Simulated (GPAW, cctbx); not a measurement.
# What do these deviations say about the bonding?

AlIr, Pm-3m (no. 221), a = 3.0224 Å, b = 3.0224 Å, c = 3.0224 Å, α = 90.00°, β = 90.00°, γ = 90.00°.

```
atom  mult.    x    y    z
 Ir1      1  1/2  1/2  1/2
 Al1      1    0    0    0
```

The structure was built from the caesium chloride structure type, with a starting volume within about 10 % of a database entry's, and then relaxed; it need not be the stable form.

Absolute values of the static structure factors of the conventional cell from DFT (PBE, GPAW) against free spherical atoms, in electrons:

```
hkl  d (Å)  free atoms  crystal
010  3.022       58.08    58.19
011  2.137       71.17    71.03
111  1.745       50.64    50.63
020  1.511       63.11    63.00
021  1.352       46.01    45.98
121  1.234       57.62    57.68
022  1.069       53.39    53.45
122  1.008       40.17    40.19
030  1.008       40.17    40.03
031  0.956       49.97    49.91
```

**Question.** Which way does charge move, and which reflections show it best?

Project each element's phase sum on the total phase. |F| rises if density moves to atoms that scatter in phase and falls if it moves to atoms that scatter against it; the rule is for low angles, since changes of shape take over beyond. Where all elements are in phase the terms compete, and the compactness of the donor's and the acceptor's density matters too.

| hkl | Ir in phase | Al in phase | change (e) | (%) |
| --- | --- | --- | --- | --- |
| 010 | +1.0 | -1.0 | +0.10 | +0.2 |
| 011 | +1.0 | +1.0 | -0.14 | -0.2 |
| 111 | +1.0 | -1.0 | -0.01 | 0.0 |
| 020 | +1.0 | +1.0 | -0.11 | -0.2 |
| 021 | +1.0 | -1.0 | -0.03 | -0.1 |
| 121 | +1.0 | +1.0 | +0.07 | +0.1 |
| 022 | +1.0 | +1.0 | +0.06 | +0.1 |
| 122 | +1.0 | -1.0 | +0.02 | +0.1 |

Low-angle reflections that set elements apart and change by more than 0.05 e: 010 (111 hardly moves and tells little). The sign fits a gain of density on Ir and a loss on Al. The best witness is 010, +0.2 %, where Ir enters with +1.0. The real-space density agrees: Voronoi charges Ir -0.12, Al +0.12 e. The shortest bond, Ir–Al, has Δρ = +0.04 e/Å³ at its midpoint, with no localised bond charge.

Wall times of the underlying runs (AlIr), all on 1 thread of Intel Xeon at 2.80GHz (Skylake/Cascade Lake), shared host:

| program | run | level | atoms | k-mesh | cutoff | wall time |
| --- | --- | --- | --- | --- | --- | --- |
| GPAW | relaxation | PBE | 2 | 6×6×6 | 570 eV | 50 s |
| GPAW | SCF and density | PBE | 2 | 8×8×8 | 450 eV | 24 s |
| cctbx | structure factors | – | – | – | – | 0.78 s |

Each time is that of one step. Some steps read the files of earlier runs, which need not all be listed here.

[Outputs are excerpts: Python notices, other lines and further rows are left out; steps that failed or that the build refused (PBEsol, TPSS) are not shown.]

[Logs are printed without paths, hosts, clocks, repeated set-up lines and the standing remarks that a program may print on its own settings, such as how far it seeks lower states.]
